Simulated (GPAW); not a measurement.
# 1 ML Cr on Ta(001), 1 substrate layers: a ladder in the plane-wave cutoff

Wanted: the cheapest choice of the plane-wave cutoff that holds the magnetic results of 1 ML Cr on Ta(001), 1 substrate layers.

Method: RPBE; plane waves with GPAW's PAW setups, scalar-relativistic, in GPAW 26.7.0.

### Step 1. The structure

The cell holds 2 atoms: 1 Ta and 1 Cr. Its edges and angles: a = 3.303 Å, b = 3.303 Å, c = 15.375 Å, α = 90.0°, β = 90.0°, γ = 90.0°. pseudomorphic film on the substrate's lattice, hard-sphere layer spacings, unrelaxed, 14 A of vacuum. Vacuum lies along c.

Coordinates:

```cif
data_structure
_symmetry_space_group_name_H-M 'P 1'
_symmetry_Int_Tables_number 1
_cell_length_a 3.3026
_cell_length_b 3.3026
_cell_length_c 15.3751
_cell_angle_alpha 90.000
_cell_angle_beta 90.000
_cell_angle_gamma 90.000
_cell_volume 167.69
loop_
_atom_site_label
_atom_site_type_symbol
_atom_site_fract_x
_atom_site_fract_y
_atom_site_fract_z
_atom_site_occupancy
Ta1 Ta 0.00000 0.00000 0.45528 1
Cr2 Cr 0.50000 0.50000 0.54472 1
```

### Step 2. Rung 1 (250 eV), start ferro +

The ladder starts at a low cutoff and climbs, to see from where on the results stand still.

order1.py reads:

```python
import json
import numpy as np
from ase import Atoms
from ase.parallel import paropen, parprint
from gpaw import GPAW

atoms = Atoms(['Ta', 'Cr'],
    cell=[[3.30256, 0.0, 0.0],
         [0.0, 3.30256, 0.0],
         [0.0, 0.0, 15.375108]],
    scaled_positions=[[0.0, 0.0, 0.455281],
         [0.5, 0.5, 0.544719]],
    pbc=True,
    magmoms=[0.0, 2.5])
atoms.calc = GPAW(mode={'name': 'pw', 'ecut': 250},
    xc='RPBE',
    kpts={'size': (8, 8, 1), 'gamma': True},
    occupations={'name': 'fermi-dirac', 'width': 0.005},
    convergence={'density': 1e-05, 'energy': 1e-05},
    maxiter=200,
    symmetry={'tolerance': 1e-4},
    txt='order1.txt')
e = atoms.get_potential_energy(force_consistent=True)
res = {'free_energy': e, 'energy_sigma0': atoms.get_potential_energy(), 'fermi_energy': atoms.calc.get_fermi_level()}
res['moments'] = atoms.get_magnetic_moments().tolist()
res['total'] = atoms.get_magnetic_moment()
parprint('site moments (muB):', np.round(res['moments'], 3))
parprint(f"total moment: {res['total']:.3f} muB")
parprint(f'free energy: {e:.6f} eV')
atoms.calc.write('order1.gpw')
with paropen('results.json', 'w') as f:
    json.dump(res, f)
```

Started as:

```sh
OMP_NUM_THREADS=1 mpirun -n 2 gpaw python order1.py > order1.log
```

The log of the run:

```text
site moments (muB): [-1.028  2.564]
total moment: 1.260 muB
free energy: -14.392833 eV

--- order1.txt ---
Input parameters:
  mode=PW(ecut=250),
  convergence={'density': 1e-05, 'energy': 1e-05},
  kpts=MonkhorstPack(size=(8, 8, 1), gamma=True),
  maxiter=200,
  occupations=Occupations(name='fermi-dirac', width=0.005),
  symmetry=Symmetry(tolerance=0.0001),
  xc=XC(name='RPBE')

Diagonalizing LCAO Hamiltonian
Converting LCAO to pw mode
   .-------.
  /|       |
 * |       |
 | |       |
 | |       |
 | |       |
 | |       |
 | |       |
 | |       |
 | |       |
 | |  Cr   |
 | |       |
 Ta|       |
 | |       |
 | |       |
 | |       |
 | |       |
 | |       |
 | |       |
 | .-------.
 |/       /
 *-------*

Atoms  # Å, Bohr magnetons
|   | symbol |        x |        y |        z |    initial magnetic moments |
|---|--------|----------|----------|----------|-----------------------------|
| 0 |     Ta | 0.000000 | 0.000000 | 6.999995 | ( 0.0000,  0.0000,  0.0000) |
| 1 |     Cr | 1.651280 | 1.651280 | 8.375113 | ( 0.0000,  0.0000,  2.5000) |

Unit cell  # Å
| periodic |        x |        y |         z |   lengths |    angles |
|----------|----------|----------|-----------|-----------|-----------|
|      yes | 3.302560 | 0.000000 |  0.000000 |  3.302560 | 90.000000 |
|      yes | 0.000000 | 3.302560 |  0.000000 |  3.302560 | 90.000000 |
|      yes | 0.000000 | 0.000000 | 15.375108 | 15.375108 | 90.000000 |

Number of symmetries: 8

BZ-sampling:
  Number of BZ points: 64
  Number of IBZ points: 15

  Monkhorst-Pack size: [8, 8, 1]
  Monkhorst-Pack shift: [0.0625, 0.0625, 0.0]

Plane wave coefficients: 1522
Cutoff: 250.0 eV

Spin-components: 2 (collinear spins)
Bands:           17
Projectors:      12
Spin-degeneracy: 1
Datatype:        complex128

Parallelization:
  kpt:    2
  domain: 1
  band:   1

Density:
  Valence electrons: 19.0
  Components: 2
  Grid points: [14 14 60]
  Charge: 0.0  # |e|

Potential:
  Grid points: [14 14 60]

[... setups left out ...]
Reference energy: -452772.854521  # eV

eigensolver:
  PPCG
  Converge bands: occupied
  niter=2

density mixing:
  MSR1-Mixer
  Pratt-step length: 0.05
  Maximum mixing coefficient: 0.75
  Old densities: 10
  SVD Regularization: 0.005
  Good broyden scale: 1.0
  Trust region scale: 1.0
  Backstep threshold: 4.0
  History deletion threshold: 6.0
  Fourier metric: weight=20.0, sigma=0.015

occupation numbers:
  Fermi-Dirac:
    width: 0.0050  # eV

poisson solver:
  ecut: 2000.0  # eV

xc functional:
  name: RPBE with 2 nearest neighbor stencil

convergence criteria:
- Maximum integral of absolute [dens]ity change: 1e-05 electrons / valence electron
- Maximum [total energy] change in last 3 cyles: 1e-05 eV / valence electron
- Maximum integral of absolute [eigenst]ate change: 4e-08 eV^2 / valence electron
maximum number of iterations: 200

SCF iterations
|iter     |      energy | eigst |  dens |  magmom |
|---------|-------------|-------|-------|---------|
|iter:   1|       0s |  -18.938265 | -0.24 |       |  +2.4886|
|iter:   2|       0s |  -15.145333 | -0.98 | -0.47 |  +2.4298|
|iter:   3|       1s |  -14.822458 | -1.82 | -0.75 |  +2.3696|
|iter:   4|       2s |  -14.526854 | -1.29 | -0.83 |  +2.2164|
|iter:   5|       2s |  -14.333149 | -1.06 | -0.79 |  +2.0186|
|iter:   6|       3s |  -14.165368 | -1.84 | -1.02 |  +2.0075|
|iter:   7|       4s |  -14.189101 | -2.06 | -1.12 |  +1.8871|
|iter:   8|       4s |  -14.234275 | -2.82 | -1.18 |  +1.7018|
|iter:   9|       5s |  -14.285516 | -2.71 | -1.31 |  +1.4901|
|iter:  10|       6s |  -14.342432 | -2.48 | -1.48 |  +1.3648|
|iter:  11|       6s |  -14.367916 | -2.70 | -1.46 |  +1.3065|
|iter:  12|       7s |  -14.386458 | -2.64 | -1.61 |  +1.1908|
|iter:  13|       8s |  -14.385684 | -3.10 | -1.82 |  +1.2841|
|iter:  14|       9s |  -14.392496 | -2.92 | -1.95 |  +1.1901|
|iter:  15|       9s |  -14.392469 | -3.48 | -1.93 |  +1.2522|
|iter:  16|      10s |  -14.392677 | -4.24 | -2.55 |  +1.2589|
|iter:  17|      11s |  -14.392632 | -4.60 | -2.80 |  +1.2576|
|iter:  18|      11s |  -14.392685c| -5.17 | -2.93 |  +1.2615|
|iter:  19|      12s |  -14.392697c| -5.76 | -3.38 |  +1.2620|
|iter:  20|      13s |  -14.392701c| -6.33 | -3.61 |  +1.2604|
|iter:  21|      13s |  -14.392702c| -6.91 | -4.20 |  +1.2605|
|iter:  22|      14s |  -14.392703c| -7.47c| -4.56 |  +1.2602|
|iter:  23|      14s |  -14.392703c| -7.65c| -4.84 |  +1.2601|
|iter:  24|      15s |  -14.392703c| -7.91c| -5.08c|  +1.2600|

Converged in 24 steps
Energy contributions relative to reference atoms: (reference = -452772.854521)

Energy contributions:
  Kinetic:         -21.250768
  Coulomb:          14.057868
  Zero:              0.319837
  External:          0.000000
  Xc:               -7.519510
  Entropy:          -0.000260
  Spinorbit:         0.000000
  ----------------------------
  Free energy:     -14.392833
  Extrapolated:    -14.392703

dipole moment: (-11.847168, -11.847168, 0.012560)  # |e|*Ang

Total magnetic moment: (0.000000, 0.000000, 1.260042)

Local magnetic moments
|        x |        y |         z |
|----------|----------|-----------|
| 0.000000 | 0.000000 | -1.028193 |  # Ta   0
| 0.000000 | 0.000000 |  2.563651 |  # Cr   1

Fermi level: -0.694
Eigenvalues  # (at kpt = [0.000, 0.000, 0.000])
| band index |      eig [eV] | occ [0-1] |      eig [eV] | occ [0-1] |
|------------|---------------|-----------|---------------|-----------|
|          0 |       -68.615 |     1.000 |       -69.076 |     1.000 |
|        ... |               |           |               |           |
|          2 |       -35.069 |     1.000 |       -35.680 |     1.000 |
|          3 |       -35.069 |     1.000 |       -35.680 |     1.000 |
|          4 |        -6.196 |     1.000 |        -6.524 |     1.000 |
|          5 |        -3.478 |     1.000 |        -3.291 |     1.000 |
|          6 |        -3.162 |     1.000 |        -2.884 |     1.000 |
|          7 |        -1.652 |     1.000 |        -1.356 |     1.000 |
|          8 |        -1.652 |     1.000 |         0.124 |     0.000 |
|          9 |        -1.646 |     1.000 |         0.124 |     0.000 |
|         10 |        -1.334 |     1.000 |         0.140 |     0.000 |
|         11 |        -0.056 |     0.000 |         0.460 |     0.000 |
|         12 |        -0.040 |     0.000 |         0.844 |     0.000 |
|         13 |         1.678 |     0.000 |         1.549 |     0.000 |
|         14 |         1.678 |     0.000 |         1.549 |     0.000 |
|         15 |         2.289 |     0.000 |         2.441 |     0.000 |
|         16 |         3.050 |     0.000 |         3.039 |     0.000 |

No gap
No difference between direct/indirect transitions
```

It took 20 s on 2 MPI ranks of Intel Xeon Platinum 8259CL at 2.50GHz (Skylake/Cascade Lake), shared host; peak memory 0.38 GiB; 39 s of CPU time.

This step gave:

| Property | Result |
| --- | --- |
| magnetization | 1.260 μB |
| final state | ferrimagnetic |
| largest moment | 2.564 μB |

After 24 cycles the largest moment stands at 2.56 μB.

### Step 3. Rung 1 (250 eV), start antiferro q=(0,1/2,0) +-

The second start gives the energy difference between the two end states, the quantity that is followed up the ladder. Its q is in fractions of the reciprocal vectors of the first run's cell.

order2.py reads:

```python
import json
import numpy as np
from ase import Atoms
from ase.parallel import paropen, parprint
from gpaw import GPAW

atoms = Atoms(['Ta', 'Ta', 'Cr', 'Cr'],
    cell=[[3.30256, 0.0, 0.0],
         [0.0, 6.60512, 0.0],
         [0.0, 0.0, 15.375108]],
    scaled_positions=[[0.0, 0.0, 0.455281],
         [0.0, 0.5, 0.455281],
         [0.5, 0.25, 0.544719],
         [0.5, 0.75, 0.544719]],
    pbc=True,
    magmoms=[0.0, 0.0, 2.5, -2.5])
atoms.calc = GPAW(mode={'name': 'pw', 'ecut': 250},
    xc='RPBE',
    kpts={'size': (8, 4, 1), 'gamma': True},
    occupations={'name': 'fermi-dirac', 'width': 0.005},
    convergence={'density': 1e-05, 'energy': 1e-05},
    maxiter=200,
    symmetry={'tolerance': 1e-4},
    txt='order2.txt')
e = atoms.get_potential_energy(force_consistent=True)
res = {'free_energy': e, 'energy_sigma0': atoms.get_potential_energy(), 'fermi_energy': atoms.calc.get_fermi_level()}
res['moments'] = atoms.get_magnetic_moments().tolist()
res['total'] = atoms.get_magnetic_moment()
parprint('site moments (muB):', np.round(res['moments'], 3))
parprint(f"total moment: {res['total']:.3f} muB")
parprint(f'free energy: {e:.6f} eV')
atoms.calc.write('order2.gpw')
with paropen('results.json', 'w') as f:
    json.dump(res, f)
```

Started as:

```sh
OMP_NUM_THREADS=1 mpirun -n 2 gpaw python order2.py > order2.log
```

The log of the run:

```text
site moments (muB): [-0.    -0.     2.468 -2.468]
total moment: -0.001 muB
free energy: -28.239756 eV

--- order2.txt ---
Input parameters:
  mode=PW(ecut=250),
  convergence={'density': 1e-05, 'energy': 1e-05},
  kpts=MonkhorstPack(size=(8, 4, 1), gamma=True),
  maxiter=200,
  occupations=Occupations(name='fermi-dirac', width=0.005),
  symmetry=Symmetry(tolerance=0.0001),
  xc=XC(name='RPBE')

Diagonalizing LCAO Hamiltonian
Converting LCAO to pw mode
     .-------.
    /|       |
   / |       |
  /  |       |
 *   |       |
 |   |       |
 |   |       |
 |   |       |
 |   |       |
 |   |       |
 |   |  Cr   |
 |   |       |
 | Ta|Cr     |
 |   |       |
 Ta  |       |
 |   |       |
 |   |       |
 |   |       |
 |   |       |
 |   .-------.
 |  /       /
 | /       /
 |/       /
 *-------*

Atoms  # Å, Bohr magnetons
|   | symbol |        x |        y |        z |    initial magnetic moments |
|---|--------|----------|----------|----------|-----------------------------|
| 0 |     Ta | 0.000000 | 0.000000 | 6.999995 | ( 0.0000,  0.0000,  0.0000) |
| 1 |     Ta | 0.000000 | 3.302560 | 6.999995 | ( 0.0000,  0.0000,  0.0000) |
| 2 |     Cr | 1.651280 | 1.651280 | 8.375113 | ( 0.0000,  0.0000,  2.5000) |
| 3 |     Cr | 1.651280 | 4.953840 | 8.375113 | ( 0.0000,  0.0000, -2.5000) |

Number of symmetries: 2

BZ-sampling:
  Number of BZ points: 32
  Number of IBZ points: 15

  Monkhorst-Pack size: [8, 4, 1]
  Monkhorst-Pack shift: [0.0625, 0.125, 0.0]

Plane wave coefficients: 3033
Cutoff: 250.0 eV

Spin-components: 2 (collinear spins)
Bands:           27
Projectors:      24
Spin-degeneracy: 1
[...]
|iter:  27|      45s |  -28.239228c| -8.01c| -4.99 |  -0.0004|
|iter:  28|      46s |  -28.239228c| -8.23c| -5.31c|  -0.0005|

Converged in 28 steps
Energy contributions relative to reference atoms: (reference = -905545.709042)

Energy contributions:
  Kinetic:         -47.902484
  Coulomb:          31.710068
  Zero:              0.668564
  External:          0.000000
  Xc:              -12.714848
  Entropy:          -0.001055
  Spinorbit:         0.000000
  ----------------------------
  Free energy:     -28.239756
  Extrapolated:    -28.239228

dipole moment: (-23.724898, -23.724909, 0.023629)  # |e|*Ang

Total magnetic moment: (0.000000, 0.000000, -0.000505)

Local magnetic moments
|        x |        y |         z |
|----------|----------|-----------|
| 0.000000 | 0.000000 | -0.000046 |  # Ta   0
| 0.000000 | 0.000000 | -0.000048 |  # Ta   1
| 0.000000 | 0.000000 |  2.468166 |  # Cr   2
| 0.000000 | 0.000000 | -2.468383 |  # Cr   3

Fermi level: -0.984
Eigenvalues  # (at kpt = [0.000, 0.000, 0.000])
| band index |      eig [eV] | occ [0-1] |      eig [eV] | occ [0-1] |
|------------|---------------|-----------|---------------|-----------|
|          0 |       -69.303 |     1.000 |       -69.303 |     1.000 |
|        ... |               |           |               |           |
|         10 |        -3.857 |     1.000 |        -3.857 |     1.000 |
|         11 |        -3.506 |     1.000 |        -3.506 |     1.000 |
|         12 |        -3.163 |     1.000 |        -3.163 |     1.000 |
|         13 |        -2.318 |     1.000 |        -2.318 |     1.000 |
[...]
|         23 |         0.349 |     0.000 |         0.349 |     0.000 |
|         24 |         0.584 |     0.000 |         0.584 |     0.000 |
|         25 |         0.865 |     0.000 |         0.865 |     0.000 |
|         26 |         1.050 |     0.000 |         1.050 |     0.000 |

No gap
No difference between direct/indirect transitions
```

Run time: 54 s. Hardware: 2 MPI ranks; peak memory 0.47 GiB; 1.8 min of CPU time.

Spin moment in the augmentation sphere by atom:

```csv
atom,spin moment in the augmentation sphere (μB)
Ta1,0.00
Ta2,0.00
Cr3,2.47
Cr4,-2.47
```

Numbers from this step:

| Quantity | Value |
| --- | --- |
| magnetization | 0 μB |
| final state | antiferromagnetic |

This start lies +273.0 meV a seeded atom from the first; its largest moment is 2.47 μB.

### Step 4. Rung 2 (325 eV), start ferro +

order1.py is the script of step 2 with these lines changed:

```diff
@@ -14,3 +14,3 @@
     magmoms=[0.0, 2.5])
-atoms.calc = GPAW(mode={'name': 'pw', 'ecut': 250},
+atoms.calc = GPAW(mode={'name': 'pw', 'ecut': 325},
     xc='RPBE',
```

Started as:

```sh
OMP_NUM_THREADS=1 mpirun -n 2 gpaw python order1.py > order1.log
```

The log of the run:

```text
site moments (muB): [-1.047  2.592]
total moment: 1.278 muB
free energy: -14.574845 eV

--- order1.txt ---
Input parameters:
  mode=PW(ecut=325),
  convergence={'density': 1e-05, 'energy': 1e-05},
  kpts=MonkhorstPack(size=(8, 8, 1), gamma=True),
  maxiter=200,
  occupations=Occupations(name='fermi-dirac', width=0.005),
  symmetry=Symmetry(tolerance=0.0001),
  xc=XC(name='RPBE')

Diagonalizing LCAO Hamiltonian
[...]
|          4 |        -6.183 |     1.000 |        -6.511 |     1.000 |
|          5 |        -3.477 |     1.000 |        -3.285 |     1.000 |
[...]
|         13 |         1.670 |     0.000 |         1.555 |     0.000 |
|         14 |         1.670 |     0.000 |         1.555 |     0.000 |
|         15 |         2.297 |     0.000 |         2.444 |     0.000 |
|         16 |         3.028 |     0.000 |         3.027 |     0.000 |

No gap
No difference between direct/indirect transitions

[key lines of the parts left out:]
Free energy:     -14.574845
Converged in 24 steps
dipole moment: (-11.847647, -11.847647, 0.012584)  # |e|*Ang
Fermi level: -0.694
```

Run time: 20 s. Hardware: 2 MPI ranks; peak memory 0.4 GiB; 39 s of CPU time.

Numbers from this step:

* magnetization: 1.278 μB
* final state: ferrimagnetic
* largest moment: 2.592 μB

The largest moment moves by +0.03 μB from rung 1, at 1.0 times its CPU time.

### Step 5. Rung 2 (325 eV), start antiferro q=(0,1/2,0) +-

order2.py is the script of step 3 with these lines changed:

```diff
@@ -16,3 +16,3 @@
     magmoms=[0.0, 0.0, 2.5, -2.5])
-atoms.calc = GPAW(mode={'name': 'pw', 'ecut': 250},
+atoms.calc = GPAW(mode={'name': 'pw', 'ecut': 325},
     xc='RPBE',
```

Started as:

```sh
OMP_NUM_THREADS=1 mpirun -n 2 gpaw python order2.py > order2.log
```

The log of the run:

```text
site moments (muB): [-0.    -0.     2.485 -2.485]
total moment: 0.000 muB
free energy: -28.595507 eV

--- order2.txt ---
Input parameters:
  mode=PW(ecut=325),
  convergence={'density': 1e-05, 'energy': 1e-05},
  kpts=MonkhorstPack(size=(8, 4, 1), gamma=True),
  maxiter=200,
  occupations=Occupations(name='fermi-dirac', width=0.005),
  symmetry=Symmetry(tolerance=0.0001),
  xc=XC(name='RPBE')

[...]
|         12 |        -3.161 |     1.000 |        -3.161 |     1.000 |
|         13 |        -2.322 |     1.000 |        -2.322 |     1.000 |
[...]
|         23 |         0.342 |     0.000 |         0.342 |     0.000 |
|         24 |         0.591 |     0.000 |         0.591 |     0.000 |
|         25 |         0.849 |     0.000 |         0.849 |     0.000 |
|         26 |         1.054 |     0.000 |         1.055 |     0.000 |

No gap
No difference between direct/indirect transitions

[key lines of the parts left out:]
Free energy:     -28.595507
Converged in 67 steps
dipole moment: (-23.726004, -23.725967, 0.022461)  # |e|*Ang
Fermi level: -0.986
```

The job ended after 2.3 min (2 MPI ranks; peak memory 0.53 GiB).

This step gave:

| Quantity | Value |
| --- | --- |
| magnetization | 0 μB |
| final state | antiferromagnetic |
| largest moment | 2.485 μB |

This start lies +277.1 meV a seeded atom from the first, a change of +4.1 meV since rung 1; its largest moment is 2.48 μB.

### Step 6. Rung 3 (400 eV), start ferro +

order1.py is the script of step 4 with these lines changed:

```diff
@@ -14,3 +14,3 @@
     magmoms=[0.0, 2.5])
-atoms.calc = GPAW(mode={'name': 'pw', 'ecut': 325},
+atoms.calc = GPAW(mode={'name': 'pw', 'ecut': 400},
     xc='RPBE',
```

Started as:

```sh
OMP_NUM_THREADS=1 mpirun -n 2 gpaw python order1.py > order1.log
```

The log of the run:

```text
site moments (muB): [-1.054  2.603]
total moment: 1.280 muB
free energy: -14.693163 eV

--- order1.txt ---
Input parameters:
  mode=PW(ecut=400),
  convergence={'density': 1e-05, 'energy': 1e-05},
  kpts=MonkhorstPack(size=(8, 8, 1), gamma=True),
  maxiter=200,
  occupations=Occupations(name='fermi-dirac', width=0.005),
  symmetry=Symmetry(tolerance=0.0001),
  xc=XC(name='RPBE')

Diagonalizing LCAO Hamiltonian
[...]
|          4 |        -6.177 |     1.000 |        -6.508 |     1.000 |
|          5 |        -3.481 |     1.000 |        -3.285 |     1.000 |
[...]
|         13 |         1.672 |     0.000 |         1.560 |     0.000 |
|         14 |         1.672 |     0.000 |         1.560 |     0.000 |
|         15 |         2.287 |     0.000 |         2.438 |     0.000 |
|         16 |         3.028 |     0.000 |         3.028 |     0.000 |

No gap
No difference between direct/indirect transitions

[key lines of the parts left out:]
Free energy:     -14.693163
Converged in 23 steps
dipole moment: (-11.847766, -11.847766, 0.012760)  # |e|*Ang
Fermi level: -0.695
```

Run time: 28 s. Hardware: 2 MPI ranks; peak memory 0.44 GiB; 55 s of CPU time.

This step gave:

```
magnetization  : 1.280 μB
final state    : ferrimagnetic
largest moment : 2.603 μB
```

The largest moment moves by +0.01 μB from rung 2, at 1.4 times its CPU time.

(Continued in part 2 of 2.)

[Logs and program files are shortened in this print: banners, set-up blocks, solver, clock and traceback lines can be left out without a mark of their own.]

[Logs are printed without paths, hosts, clocks, repeated set-up lines and the standing remarks that a program may print on its own settings, such as how far it seeks lower states.]

[Hosts, paths, dates, database ids (printed as entryN), source tags and the programs' standing remarks are cut or masked in the printed files.]

[Where a cell is said to come from a database of computed structures, the database is the Materials Project.]
